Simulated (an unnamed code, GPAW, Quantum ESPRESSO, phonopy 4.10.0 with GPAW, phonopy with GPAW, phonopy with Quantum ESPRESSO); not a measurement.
# NaSnH3 (Pm-3m): frozen phonons in the unit cell, part 2 of 2

Is this structure of NaSnH3 (Pm-3m) stable at the zone centre, and do the programs agree?

Quantum ESPRESSO 7.5; DFT LDA, scalar-relativistic, plane waves, JTH PAW pseudopotentials (first level; the others are named where they enter).

So far, highest optical zone-centre mode (no LO-TO term) (cm⁻¹): step 5 (from forces to phonons, Quantum ESPRESSO LDA (own cell)) 439; step 8 (force constants by phonopy, GPAW LDA (own cell)) 451.

The structure was built from a prototype and need not be the compound's stable phase.

**10. Forces on displaced atoms, GPAW LDA szp(dzp)**

Atomic orbitals (szp(dzp)) on a grid make a smaller and less complete basis than plane waves.

This step: DFT LDA, scalar-relativistic, numerical atomic orbitals (szp(dzp)), GPAW PAW setups (GPAW 26.7.0).

Contents of forces.py:

```python
import os
import numpy as np
from ase.io import read, write
from gpaw import GPAW, FermiDirac
from glob import glob
from ase.parallel import parprint, world

def calculator(label):
    return GPAW(mode='lcao', basis='szp(dzp)', h=0.14, xc='LDA', kpts={'size': (8, 8, 8), 'gamma': True},
                occupations=FermiDirac(0.1), convergence={'density': 1e-7}, maxiter=200, txt=label + '.txt')

forces = []
for name in sorted(glob('POSCAR-*')):
    atoms = read(name, format='vasp')
    atoms.calc = calculator(name.replace('POSCAR', 'disp'))
    forces.append(atoms.get_forces())
    parprint(name, 'energy', round(atoms.get_potential_energy(), 6), 'eV  largest force', round(float(abs(forces[-1]).max()), 5), 'eV/A', flush=True)
if world.rank == 0:
    np.save('forces.npy', np.array(forces))
```

Contents of POSCAR:

```
Na Sn H 
 1.0000000000000000
     4.1591679999999984    0.0000000000000000    0.0000000000000000
     0.0000000000000000    4.1591679999999984    0.0000000000000000
     0.0000000000000000    0.0000000000000000    4.1591679999999984
 Na  Sn  H  
   1   1   3
Direct
  0.0000000000000000  0.0000000000000000  0.0000000000000000
  0.5000000000000000  0.5000000000000000  0.5000000000000000
  0.5000000000000000  0.5000000000000000  0.0000000000000000
  0.5000000000000000  0.0000000000000000  0.5000000000000000
  0.0000000000000000  0.5000000000000000  0.5000000000000000
```

Contents of displace.py:

```python
import phonopy
from phonopy.interface.calculator import read_crystal_structure, write_supercells_with_displacements

cell, info = read_crystal_structure('POSCAR', interface_mode='vasp')
ph = phonopy.Phonopy(cell, supercell_matrix=[1, 1, 1], primitive_matrix='P')
ph.generate_displacements(distance=0.02)
write_supercells_with_displacements('vasp', ph.supercell, ph.supercells_with_displacements)
ph.save('phonopy_disp.yaml')
print(len(ph.supercells_with_displacements), 'displaced supercells of', len(ph.supercell), 'atoms')
```

On the command line:

```sh
python displace.py
mpirun -n 4 gpaw python forces.py
```

Numbers from this step:

```yaml
net_force_left_over_by_displaced_cell: 1.00e-5, 0.0024, 0.01519 eV/Å
```

The largest force components lie between 0.013 and 0.044 eV/Å. The forces don't sum to zero: up to 0.015 eV/Å is left over, a ripple of the grid that the frequencies inherit.

**11. Force constants by phonopy, GPAW LDA szp(dzp)**

Contents of phonons.py:

```python
import numpy as np
import phonopy

ph = phonopy.load('phonopy_disp.yaml', produce_fc=False, is_nac=False)
f = np.load('forces.npy')
ph.forces = f - f.mean(axis=1, keepdims=True)
ph.produce_force_constants()
ph.symmetrize_force_constants()
ph.run_qpoints([[0, 0, 0]])
print('THz', np.round(ph.qpoints.frequencies[0], 3))
ph.set_irreps([0, 0, 0], degeneracy_tolerance=0.05)
ph.show_irreps()
```

On the command line:

```sh
python phonons.py
```

Worked out from the results:

| Property | Result |
| --- | --- |
| highest optical zone-centre mode (no LO-TO term) | 388.8 cm⁻¹ |
| lowest optical zone-centre mode | -864.1 cm⁻¹ |

No LO-TO term; unit eigenvectors of the mass-weighted matrix. Modes at Γ, with each element's share of the kinetic energy (negative means imaginary):

| mode | frequency (cm⁻¹) | symmetry | Na % | Sn % | H % |
| --- | --- | --- | --- | --- | --- |
| 1 | -864.1 | T1u | 0 | 1 | 99 |
| 2 | -864.1 | T1u | 0 | 1 | 99 |
| 3 | -864.1 | T1u | 0 | 1 | 99 |
| 4 | -48.9 | T1u | 82 | 14 | 4 |
| 5 | -48.9 | T1u | 82 | 14 | 4 |
| 6 | -48.9 | T1u | 82 | 14 | 4 |
| 7 | 0.0 | T1u | 16 | 82 | 2 |
| 8 | 0.0 | T1u | 16 | 82 | 2 |
| 9 | 0.0 | T1u | 16 | 82 | 2 |
| 10 | 247.3 | T2u | 0 | 0 | 100 |
| 11 | 247.3 | T2u | 0 | 0 | 100 |
| 12 | 247.3 | T2u | 0 | 0 | 100 |
| 13 | 388.8 | T1u | 2 | 4 | 94 |
| 14 | 388.8 | T1u | 2 | 4 | 94 |
| 15 | 388.8 | T1u | 2 | 4 | 94 |

Displacements in mode 2 (-864.1 cm⁻¹), the largest set to 1:
```
Na1  0.00  0.00  0.00
Sn2  0.00  0.00 -0.01
H3   0.00  0.01  1.00
H4   0.00 -0.24 -0.06
H5   0.00  0.01 -0.06
```

Displacements in mode 6 (-48.9 cm⁻¹), the largest set to 1:
```
Na1  0.02  1.00 -0.86
Sn2  0.00 -0.18  0.15
H3  -0.01 -0.74  0.14
H4  -0.01 -0.16  0.63
H5   0.00 -0.74  0.63
```

The highest optical mode goes from 439 cm⁻¹ in the first level to 389 cm⁻¹ in the same cell.

**12. The two compared: Quantum ESPRESSO LDA JTH PAW 50 (own cell) and GPAW LDA szp(dzp)**

Worked out from the results:

| Item | Value |
| --- | --- |
| root-mean-square difference | 72.66 cm⁻¹ |
| largest difference | 131.3 cm⁻¹ |

Optical modes, paired by symmetry label. Frequencies side by side, by row:

| q (reciprocal lattice) | mode | Quantum ESPRESSO LDA JTH PAW 50 (own cell) (cm⁻¹) | GPAW LDA szp(dzp) (cm⁻¹) |
| --- | --- | --- | --- |
| 0 0 0 | 1 | -828.3 | -864.1 |
| 0 0 0 | 2 | -828.3 | -864.1 |
| 0 0 0 | 3 | -828.3 | -864.1 |
| 0 0 0 | 4 | -56.44 | -48.89 |
| 0 0 0 | 5 | -56.44 | -48.89 |
| 0 0 0 | 6 | -56.44 | -48.89 |
| 0 0 0 | 10 | 378.6 | 247.3 |
| 0 0 0 | 11 | 378.6 | 247.3 |
| 0 0 0 | 12 | 378.6 | 247.3 |
| 0 0 0 | 13 | 439.2 | 388.8 |
| 0 0 0 | 14 | 439.2 | 388.8 |
| 0 0 0 | 15 | 439.2 | 388.8 |

The largest difference on the solved modes is 131.3 cm⁻¹, 16 % of the first level's largest frequency in size, on a mode that goes from 379 to 247 cm⁻¹.

**13. All levels side by side**

Results are set side by side.

Optical modes at the zone centre, no LO-TO term. Levels:

```csv
level,volume (Å³/atom),highest (cm⁻¹),median (cm⁻¹),lowest optical (cm⁻¹),imaginary modes
Quantum ESPRESSO LDA JTH PAW 50 (own cell),14.39,439.2,161.1,-828.3,6
GPAW LDA 650 (own cell),14.26,451.4,188,-716.8,6
GPAW LDA szp(dzp),14.39,388.8,99.2,-864.1,6
```

The highest mode spans 388.8 to 451.4 cm⁻¹ over the rows.

**14. Results**

| Item | Value |
| --- | --- |
| space group after relaxation | Pm-3m |
| highest and lowest optical mode, Quantum ESPRESSO LDA JTH PAW 50 (own cell) | 439 and -828 cm⁻¹ |
| highest and lowest optical mode, GPAW LDA 650 (own cell) | 451 and -717 cm⁻¹ |
| highest and lowest optical mode, GPAW LDA szp(dzp) | 389 and -864 cm⁻¹ |
| highest optical zone-centre mode (no LO-TO term) (first level) | 439.2 cm⁻¹ |

What this shows: With Quantum ESPRESSO LDA the optical modes of NaSnH3 at the zone centre run from 828i to 439 cm⁻¹, so the structure is a saddle point at this level. Without the LO-TO term the highest polar mode is the transverse one. In the first level's cell, GPAW LDA szp(dzp) misses Quantum ESPRESSO LDA JTH PAW 50 by 8.8 % of its largest frequency in size (root mean square). Each in its own relaxed cell, GPAW LDA 650 misses Quantum ESPRESSO LDA JTH PAW 50 by 7.4 % of its largest frequency in size (root mean square). GPAW LDA 650 (own cell) and GPAW LDA szp(dzp) stand 15 % apart by the same measure. Imaginary modes count as negative numbers here; near zero a small change of the force constants moves a frequency far, so these shares overstate differences in soft modes and another measure could rank the levels otherwise. The forces of GPAW LDA szp(dzp) don't sum to zero, a ripple of the grid, which takes part in the differences above. Every level has imaginary modes at the zone centre, so this structure is a saddle point. No LO-TO term was added to the displaced-cell results, so polar modes near Γ lack their splitting. These are harmonic frequencies at zero temperature: anharmonic shifts and linewidths and thermal expansion are left out. The unnamed code's run uses PAW files made for PBE under another functional. The structure is a hypothetical one, built on a prototype. The electrons are smeared by 0.1 eV in the forces, which acts like an electron temperature; in a metal or semimetal, modes can move by several per cent with it and with the k mesh.

[Host names and launcher messages were left out of these logs when they were recorded.]

[Logs are printed without paths, hosts, clocks, repeated set-up lines and the standing remarks that a program may print on its own settings, such as how far it seeks lower states.]

[Hosts, paths, dates, database ids (printed as entryN), source tags and the programs' standing remarks are cut or masked in the printed files.]
